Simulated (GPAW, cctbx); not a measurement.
## C under hydrostatic strain (HSE06): the 111 structure factor

Question: how do the X-ray and electron structure factors of 111 follow the lattice constant, and does the bonding part keep its size?

C (Fd-3m, 8 atoms in the cube) is run at 7 fixed lattice constants; settings at the smallest: HSE06, 500 eV, 7×7×7 k-points, Fermi–Dirac width 0.02 eV. All densities: GPAW, HSE06, all-electron density rebuilt from PAW with PBE cores, static atoms, no spin–orbit coupling; “free” means superposed spherical PBE atoms. The hybrid runs use crystal symmetry and one coarse mesh, with no separate check of either. F and V are absolute values.

| a (Å) | d (Å) | F free (e) | F crystal (e) | ΔF (e) | V free (V) | V crystal (V) | Δρ at the bond midpoint (e/Å³) |
| --- | --- | --- | --- | --- | --- | --- | --- |
| 3.4301 | 1.9804 | 16.59 | 18.21 | +1.62 | 7.730 | 7.009 | +0.53 |
| 3.4837 | 2.0113 | 16.82 | 18.36 | +1.54 | 7.510 | 6.833 | +0.51 |
| 3.5730 | 2.0629 | 17.20 | 18.62 | +1.42 | 7.160 | 6.552 | +0.47 |
| 3.6194 | 2.0897 | 17.39 | 18.75 | +1.36 | 6.986 | 6.412 | +0.45 |
| 3.6659 | 2.1165 | 17.59 | 18.89 | +1.30 | 6.817 | 6.275 | +0.43 |
| 3.7159 | 2.1454 | 17.79 | 19.03 | +1.24 | 6.640 | 6.132 | +0.42 |

**Problem.** Fit |V(111)| of the crystal against a and predict it at a = 3.5301 Å.

Take x = a − 3.6. Least squares by hand for |V| = A + B·x, n = 6: Σx = -0.11200, Σy = 39.2130, Σx² = 0.061273, Σxy = -0.9138. B = (nΣxy − ΣxΣy)/(nΣx² − (Σx)²) = -3.0722, A = (Σy − BΣx)/n = 6.4782. Residuals: +0.009, -0.002, -0.009, -0.007, -0.001, +0.010 V.

At x = -0.0699 the line gives 6.693 V.

A parabola through the same points has an x² coefficient of +0.8984 (r.m.s. residual 0.000, against 0.007 for the line) and gives 6.685 V.

The withheld run gives 6.685 V: the line misses by +0.008 and the parabola by 0.000 V, on a range of 0.877 V across the series. Its full row: a (Å) 3.5301, d (Å) 2.0381, F free (e) 17.02, F crystal (e) 18.50, ΔF (e) +1.48, V free (V) 7.326, V crystal (V) 6.685, Δρ at the bond midpoint (e/Å³) +0.49.

|V| falls by 0.110 V, or 1.7 %, for each per cent of expansion. The bonding part ΔF goes from +1.62 e at the smallest cell to +1.24 e at the largest, so it shrinks as the cell expands. In V it is worth -9.3 to -7.7 %.

Measured cost of this study's runs, whether or not they are used above (C), on shared hosts:

| program | run | level | atoms | k-mesh | cutoff | hardware | runs | wall time |
| --- | --- | --- | --- | --- | --- | --- | --- | --- |
| GPAW | SCF and density | HSE06 | 2 | 7×7×7 | 500 eV | 4 MPI ranks of Arm Neoverse V1 | 1 | 6.3 min |
| cctbx | structure factors | – | – | – | – | 1 thread of Arm Neoverse V1 | 1 | 0.27 s |
| GPAW | SCF and density | HSE06 | 2 | 7×7×7 | 500 eV | 4 MPI ranks of Arm Neoverse N1 | 4 | 9.5 to 12 min each |
| cctbx | structure factors | – | – | – | – | 1 thread of Arm Neoverse N1 | 4 | 0.37 to 0.55 s each |
| GPAW | SCF and density | HSE06 | 2 | 7×7×7 | 500 eV | 4 MPI ranks of Intel Xeon Platinum 8581C at 2.10GHz (Emerald Rapids) | 1 | 3.8 min |
| cctbx | structure factors | – | – | – | – | 1 thread of Intel Xeon Platinum 8581C at 2.10GHz (Emerald Rapids) | 1 | 0.26 s |
| GPAW | SCF and density | HSE06 | 2 | 7×7×7 | 500 eV | 4 MPI ranks of Arm Neoverse V2 | 1 | 4.1 min |
| cctbx | structure factors | – | – | – | – | 1 thread of Arm Neoverse V2 | 1 | 0.3 s |

Each time is that of one step. Some steps read the files of earlier runs, which need not all be listed here.
